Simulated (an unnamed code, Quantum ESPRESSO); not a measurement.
# Tuning the work function of Mo(100), part 2 of 7

Aim: how a monolayer of each of several elements shifts the work function of Mo(100).

Quantum ESPRESSO 7.5; plane-wave DFT, PBE, GBRV ultrasoft pseudopotentials; geometry by the unnamed code with PAW datasets.

So far. Step 2 (Geometry from the unnamed code, clean face): The relaxation lowers the energy by 27 meV an atom. Held were the atoms numbered 1, 2 and 3; the forces quoted are those on the free ones.

## (3) Ground state, clean face

The effective screening medium with bc1 puts vacuum on both sides and removes the images along the normal. The slab must sit about z = 0, symmetry is kept, and the .esm1 file holds the planar potential.

Level of this step: plane-wave DFT, PBE, GBRV ultrasoft pseudopotentials (Quantum ESPRESSO 7.5).

clean.esm.in reads:

```
&control
  prefix = 'clean.esm'
  outdir = './out'
  pseudo_dir = './pseudo'
  calculation = 'scf'
  tprnfor = .true.
/
&system
  ibrav = 0
  nat = 5
  ntyp = 1
  ecutwfc = 40
  ecutrho = 200
  occupations = 'smearing'
  smearing = 'mv'
  degauss = 0.02
  assume_isolated = 'esm'
  esm_bc = 'bc1'
/
&electrons
  conv_thr = 1e-07
  mixing_beta = 0.4
  electron_maxstep = 120
  mixing_mode = 'local-TF'
/
ATOMIC_SPECIES
  Mo  95.9500  mo_pbe_v1.uspp.F.UPF
CELL_PARAMETERS angstrom
  3.15000000000000 0.00000000000000 0.00000000000000
  0.00000000000000 3.15000000000000 0.00000000000000
  0.00000000000000 0.00000000000000 22.30000000000000
ATOMIC_POSITIONS crystal
  Mo  0.000000000000 0.000000000000 -0.138491279485
  Mo  0.500000000000 0.500000000000 -0.067863476785
  Mo  0.000000000000 0.000000000000 0.002764325915
  Mo  0.500000000000 0.500000000000 0.076054192903
  Mo  -0.000000000000 0.000000000000 0.138491279485
K_POINTS automatic
  8 8 1 0 0 0
```

Launch:

```bash
$ OMP_NUM_THREADS=1 mpirun -n 4 pw.x -nk 4 -in clean.esm.in > clean.esm.out
```

What it wrote:

```text
Program PWSCF v.7.5 starts
[citation notice left out]

     Parallel version (MPI & OpenMP), running on       4 processor cores
     Number of MPI processes:                 4
     Threads/MPI process:                     1

     MPI processes distributed on     1 nodes
[...]
Current dimensions of program PWSCF are:
     Max number of different atomic species (ntypx) = 10
     Max number of k-points (npk) =  40000
     Max angular momentum in pseudopotentials (lmaxx) =  4
     Message from routine setup:
     using ibrav=0 with symmetry is DISCOURAGED, use correct ibrav instead

     K-points division:     npool     =       4
     Subspace diagonalization in iterative solution of the eigenvalue problem:
     a serial algorithm will be used

     G-vector sticks info
     --------------------
     sticks:   dense  smooth     PW     G-vecs:    dense   smooth      PW
     Sum         561     437    137                71213    50813    8887

     Using Slab Decomposition

     bravais-lattice index     =            0
     lattice parameter (alat)  =       5.9526  a.u.
     unit-cell volume          =    1493.2158 (a.u.)^3
     number of atoms/cell      =            5
     number of atomic types    =            1
     number of electrons       =        70.00
     number of Kohn-Sham states=           42
     kinetic-energy cutoff     =      40.0000  Ry
     charge density cutoff     =     200.0000  Ry
     scf convergence threshold =      1.0E-07
     mixing beta               =       0.4000
     number of iterations used =            8  local-TF  mixing
     Exchange-correlation= SLA  PW   PBE  PBE
                           (   1   4   3   4   0   0   0)

     Effective Screening Medium Method
     =================================
     Boundary Conditions: Vacuum-Slab-Vacuum
     total charge in unit cell        =   0.0000
     grid points for fit at edges     =        4

     celldm(1)=   5.952637  celldm(2)=   0.000000  celldm(3)=   0.000000
     celldm(4)=   0.000000  celldm(5)=   0.000000  celldm(6)=   0.000000

     crystal axes: (cart. coord. in units of alat)
               a(1) = (   1.000000   0.000000   0.000000 )
               a(2) = (   0.000000   1.000000   0.000000 )
               a(3) = (   0.000000   0.000000   7.079365 )

     reciprocal axes: (cart. coord. in units 2 pi/alat)
               b(1) = (  1.000000  0.000000  0.000000 )
               b(2) = (  0.000000  1.000000  0.000000 )
               b(3) = (  0.000000  0.000000  0.141256 )

     PseudoPot. # 1 for Mo read from file:
     ./pseudo/mo_pbe_v1.uspp.F.UPF
     Pseudo is Ultrasoft + core correction, Zval = 14.0
     Generated by new atomic code, or converted to UPF format
     Using radial grid of  889 points,  6 beta functions with:
                l(1) =   0
                l(2) =   0
                l(3) =   1
                l(4) =   1
                l(5) =   2
                l(6) =   2
     Q(r) pseudized with  6 coefficients,  rinner =    1.000   1.000   1.000
                                                       1.000   1.000

     atomic species   valence    mass     pseudopotential
     Mo               14.00    95.95000     Mo( 1.00)

      8 Sym. Ops. (no inversion) found

   Cartesian axes

     site n.     atom                  positions (alat units)
         1        Mo     tau(   1) = (   0.0000000   0.0000000  -0.9804303  )
         2        Mo     tau(   2) = (   0.5000000   0.5000000  -0.4804303  )
         3        Mo     tau(   3) = (   0.0000000   0.0000000   0.0195697  )
         4        Mo     tau(   4) = (   0.5000000   0.5000000   0.5384154  )
         5        Mo     tau(   5) = (   0.0000000   0.0000000   0.9804303  )

     number of k points=    15  Marzari-Vanderbilt smearing, width (Ry)=  0.0200
                       cart. coord. in units 2pi/alat
        k(    1) = (   0.0000000   0.0000000   0.0000000), wk =   0.0312500
        k(    2) = (   0.0000000   0.1250000   0.0000000), wk =   0.1250000
        k(    3) = (   0.0000000   0.2500000   0.0000000), wk =   0.1250000
        k(    4) = (   0.0000000   0.3750000   0.0000000), wk =   0.1250000
        k(    5) = (   0.0000000  -0.5000000   0.0000000), wk =   0.0625000
        k(    6) = (   0.1250000   0.1250000   0.0000000), wk =   0.1250000
        k(    7) = (   0.1250000   0.2500000   0.0000000), wk =   0.2500000
        k(    8) = (   0.1250000   0.3750000   0.0000000), wk =   0.2500000
        k(    9) = (   0.1250000  -0.5000000   0.0000000), wk =   0.1250000
        k(   10) = (   0.2500000   0.2500000   0.0000000), wk =   0.1250000
[...]
k(   15) = (  -0.5000000  -0.5000000   0.0000000), wk =   0.0312500

     Dense  grid:    71213 G-vectors     FFT dimensions: (  27,  27, 192)

     Smooth grid:    50813 G-vectors     FFT dimensions: (  24,  24, 180)

     Initial potential from superposition of free atoms

     starting charge      69.9947, renormalised to      70.0000

     negative rho (up, down):  4.602E-03 0.000E+00
     Starting wfcs are   65 randomized atomic wfcs

     Self-consistent Calculation

     iteration #  1     ecut=    40.00 Ry     beta= 0.40
     Davidson diagonalization with overlap
     ethr =  1.00E-02,  avg # of iterations =  1.1

     negative rho (up, down):  1.663E-03 0.000E+00

     total energy              =    -696.31185159 Ry
     estimated scf accuracy    <       3.25429900 Ry

     iteration #  2     ecut=    40.00 Ry     beta= 0.40
[...]
negative rho (up, down):  4.784E-04 0.000E+00

[...]
total energy              =    -696.34070907 Ry
     estimated scf accuracy    <       0.98566836 Ry

     iteration #  3     ecut=    40.00 Ry     beta= 0.40
[...]
negative rho (up, down):  3.230E-05 0.000E+00

[...]
total energy              =    -696.27139189 Ry
     estimated scf accuracy    <       0.54554791 Ry

     iteration #  4     ecut=    40.00 Ry     beta= 0.40
[...]
negative rho (up, down):  9.246E-06 0.000E+00

[...]
total energy              =    -696.31772054 Ry
     estimated scf accuracy    <       0.12623955 Ry

     iteration #  5     ecut=    40.00 Ry     beta= 0.40
[...]
negative rho (up, down):  1.769E-02 0.000E+00

[...]
total energy              =    -696.39843000 Ry
     estimated scf accuracy    <       0.03277791 Ry

     iteration # 11     ecut=    40.00 Ry     beta= 0.40
[...]
c_bands:  2 eigenvalues not converged
[...]
negative rho (up, down):  4.266E-03 0.000E+00

[...]
total energy              =    -696.39816957 Ry
     estimated scf accuracy    <       0.00587161 Ry

     iteration # 12     ecut=    40.00 Ry     beta= 0.40
[...]
c_bands:  2 eigenvalues not converged
     c_bands:  2 eigenvalues not converged
[...]
negative rho (up, down):  1.115E-02 0.000E+00

[...]
total energy              =    -696.39425141 Ry
     estimated scf accuracy    <       0.03228048 Ry

     iteration # 13     ecut=    40.00 Ry     beta= 0.40
[...]
c_bands:  1 eigenvalues not converged
     c_bands:  1 eigenvalues not converged
[...]
negative rho (up, down):  6.145E-03 0.000E+00

[...]
total energy              =    -696.39392671 Ry
     estimated scf accuracy    <       0.00424003 Ry

     iteration # 14     ecut=    40.00 Ry     beta= 0.40
[...]
negative rho (up, down):  8.603E-03 0.000E+00

[...]
total energy              =    -696.39135562 Ry
     estimated scf accuracy    <       0.00166485 Ry

[...]
iteration # 25     ecut=    40.00 Ry     beta= 0.40
[...]
negative rho (up, down):  4.449E-03 0.000E+00

[...]
total energy              =    -696.38681703 Ry
     estimated scf accuracy    <       0.00000188 Ry

     iteration # 26     ecut=    40.00 Ry     beta= 0.40
[...]
negative rho (up, down):  4.458E-03 0.000E+00

[...]
total energy              =    -696.38660436 Ry
     estimated scf accuracy    <       0.00000105 Ry

     iteration # 27     ecut=    40.00 Ry     beta= 0.40
[...]
negative rho (up, down):  4.475E-03 0.000E+00

[...]
total energy              =    -696.38656578 Ry
     estimated scf accuracy    <       0.00000135 Ry

     iteration # 28     ecut=    40.00 Ry     beta= 0.40
[...]
negative rho (up, down):  4.478E-03 0.000E+00

[...]
total energy              =    -696.38654323 Ry
     estimated scf accuracy    <       0.00000159 Ry

     iteration # 29     ecut=    40.00 Ry     beta= 0.40
[...]
negative rho (up, down):  4.494E-03 0.000E+00

[...]
total energy              =    -696.38653149 Ry
     estimated scf accuracy    <       0.00000089 Ry

     iteration # 30     ecut=    40.00 Ry     beta= 0.40
[...]
negative rho (up, down):  4.485E-03 0.000E+00

[...]
total energy              =    -696.38652851 Ry
     estimated scf accuracy    <       0.00000033 Ry

     iteration # 31     ecut=    40.00 Ry     beta= 0.40
[...]
negative rho (up, down):  4.494E-03 0.000E+00

[...]
total energy              =    -696.38652811 Ry
     estimated scf accuracy    <       0.00000012 Ry

     iteration # 32     ecut=    40.00 Ry     beta= 0.40
[...]
negative rho (up, down):  4.491E-03 0.000E+00

[...]
End of self-consistent calculation

          k = 0.0000 0.0000 0.0000 (  6321 PWs)   bands (ev):

   -65.1896 -64.9660 -64.8936 -64.7160 -64.5601 -39.4304 -39.3510 -39.3510
   -39.2150 -39.0873 -39.0873 -39.0870 -38.8376 -38.8376 -38.7199 -38.5014
   -38.5003 -38.5003 -38.3151 -38.3151 -10.4599  -9.0002  -8.8878  -8.7283
    -7.9986  -7.4948  -7.4146  -6.2410  -5.2039  -5.2039  -5.0166  -4.7324
    -4.7324  -4.1981  -4.1233  -4.0475  -4.0124  -4.0124  -4.0000  -2.7153
    -2.7086  -2.5921

          k = 0.0000 0.1250 0.0000 (  6350 PWs)   bands (ev):

   -65.1757 -64.9541 -64.8901 -64.7222 -64.5690 -39.4811 -39.4340 -39.3184
   -39.2053 -39.1653 -39.0626 -38.9923 -38.9419 -38.8354 -38.6097 -38.5824
   -38.5192 -38.4653 -38.3431 -38.3318 -10.1504  -8.7805  -8.7050  -8.4988
    -7.8850  -7.4622  -7.2599  -6.1644  -5.6220  -5.4550  -5.3758  -4.7554
    -4.6193  -4.5522  -4.5108  -3.9377  -3.7604  -3.4386  -3.3229  -3.2162
    -2.9550  -2.4024

          k = 0.0000 0.2500 0.0000 (  6334 PWs)   bands (ev):

   -65.1397 -64.9240 -64.8804 -64.7395 -64.5935 -39.6078 -39.5627 -39.2780
   -39.2287 -39.2148 -39.0104 -38.9947 -38.9423 -38.8327 -38.6269 -38.5721
   -38.5367 -38.4711 -38.4199 -38.3502  -9.3730  -8.5649  -8.3668  -7.8149
    -7.7593  -7.6089  -6.4163  -6.2863  -6.0973  -5.3148  -5.2665  -5.2352
    -4.9250  -4.8688  -4.6329  -3.5104  -3.3086  -3.2331  -3.1798  -3.0204
    -2.8259  -2.7777

          k = 0.0000 0.3750 0.0000 (  6340 PWs)   bands (ev):

   -65.0990 -64.8966 -64.8618 -64.7612 -64.6243 -39.7218 -39.6632 -39.3912
   -39.2578 -39.1089 -39.0416 -38.9440 -38.9043 -38.8426 -38.6411 -38.6241
   -38.5354 -38.5208 -38.4484 -38.3601  -8.8052  -8.7160  -8.1492  -7.5112
    -7.3046  -6.9243  -6.7551  -6.5782  -5.6427  -5.5074  -5.3513  -5.2543
    -4.8564  -4.2811  -4.0013  -3.8866  -3.4190  -3.2584  -3.0370  -2.6938
    -2.3161  -2.2614

          k = 0.0000-0.5000 0.0000 (  6344 PWs)   bands (ev):

   -65.0800 -64.8894 -64.8466 -64.7724 -64.6403 -39.7646 -39.7028 -39.4294
   -39.2900 -39.0713 -39.0334 -38.9308 -38.8696 -38.8453 -38.6771 -38.6181
   -38.5796 -38.5265 -38.4545 -38.3580  -8.8693  -8.7440  -7.9592  -7.3869
    -6.9157  -6.9109  -6.7656  -6.1939  -6.1456  -5.7579  -5.4441  -4.9415
    -4.8129  -4.0989  -4.0975  -3.5776  -3.2476  -2.8779  -2.8157  -2.4676
    -2.1867  -1.9668

          k = 0.1250 0.1250 0.0000 (  6353 PWs)   bands (ev):

   -65.1630 -64.9432 -64.8866 -64.7275 -64.5767 -39.4959 -39.4200 -39.4120
   -39.1936 -39.1399 -39.1316 -38.9955 -38.8872 -38.8703 -38.6300 -38.5509
   -38.5147 -38.5022 -38.3726 -38.3235  -9.8523  -8.4987  -8.4721  -8.3330
    -7.6597  -7.3281  -7.1741  -6.3949  -5.9010  -5.7797  -5.5402  -4.9756
    -4.6761  -4.5505  -4.3299  -4.1211  -3.6544  -3.4032  -3.1330  -3.0867
    -2.8388  -2.2644

[...]
the Fermi energy is    -3.9439 ev

!    total energy              =    -696.38653280 Ry
     estimated scf accuracy    <       0.00000006 Ry
     smearing contrib. (-TS)   =      -0.00166579 Ry
     internal energy E=F+TS    =    -696.38486700 Ry

     The total energy is F=E-TS. E is the sum of the following terms:
     one-electron contribution =    8378.18952729 Ry
     hartree contribution      =   -4209.95533789 Ry
     xc contribution           =     -96.46108944 Ry
     ewald contribution        =   -4768.15796696 Ry

     convergence has been achieved in  32 iterations

     negative rho (up, down):  4.491E-03 0.000E+00

     Forces acting on atoms (cartesian axes, Ry/au):

     atom    1 type  1   force =     0.00000000    0.00000000    0.04515451
     atom    2 type  1   force =     0.00000000    0.00000000   -0.03420051
     atom    3 type  1   force =     0.00000000    0.00000000   -0.00985867
     atom    4 type  1   force =     0.00000000    0.00000000    0.00031131
     atom    5 type  1   force =     0.00000000    0.00000000   -0.00142448

     Total force =     0.057515     Total SCF correction =     0.001495

[...]
=------------------------------------------------------------------------------=
   JOB DONE.
=------------------------------------------------------------------------------=
[...]
```

Hardware: 4 MPI ranks of Arm Neoverse V2, shared host.

Numbers from this step:

```
free energy                                                    : -9474.8215 eV
Fermi energy                                                   : -3.944 eV
vacuum line at the lower end of the cell, over the Fermi level : 3.980 eV
vacuum line at the upper end of the cell, over the Fermi level : 3.908 eV
```

The potential energy, planar mean oscillates, so the rows of the table below give means over windows of 1.62 Å about each position, cut where the curve ends. Its maxima inside the range that stand out by 2 % of the span (Å: eV): -2.3: -7.97, -0.7: -8.47, 0.9: -7.57, 2.4: -12.1. Its minima: -3.1: -23.3, -1.5: -24.0, 0.1: -23.9, 1.7: -24.2, 3.0: -23.7.

Electrostatic potential energy of an electron; zero at the Fermi level. Potential energy, planar mean against z; means over each step:

| z (Å) | potential energy, planar mean (eV) |
| --- | --- |
| -10.34 | 3.98 |
| -8.72 | 3.98 |
| -7.10 | 3.97 |
| -5.48 | 3.63 |
| -3.86 | -7.04 |
| -2.24 | -16.0 |
| -0.62 | -16.4 |
| 1.00 | -15.6 |
| 2.62 | -18.3 |
| 4.24 | -1.37 |
| 5.86 | 3.76 |
| 7.48 | 3.90 |
| 9.10 | 3.91 |
| 10.72 | 3.91 |

The vacuum levels are read from the outermost 0.7 Å of the cell on either side.

The run needed 32 iterations to bring the estimated error under 1e-07 Ry; the largest force on any atom, held or free, is 1.16 eV/Å.

Inside the slab this potential holds the local part of the pseudopotentials, which can be repulsive at the nuclei; only its value in the vacuum has a meaning of its own.

(Part 2 of 7 ends here.)

[Logs are printed without paths, hosts, clocks, repeated set-up lines and the standing remarks that a program may print on its own settings, such as how far it seeks lower states.]

[Hosts, paths, dates, database ids (printed as entryN), source tags and the programs' standing remarks are cut or masked in the printed files.]

[Maps of the electrostatic potential energy from the unnamed code leave out the sawtooth potential of an applied field or a dipole correction, so their vacuum need not be flat; planar profiles and work functions include it.]
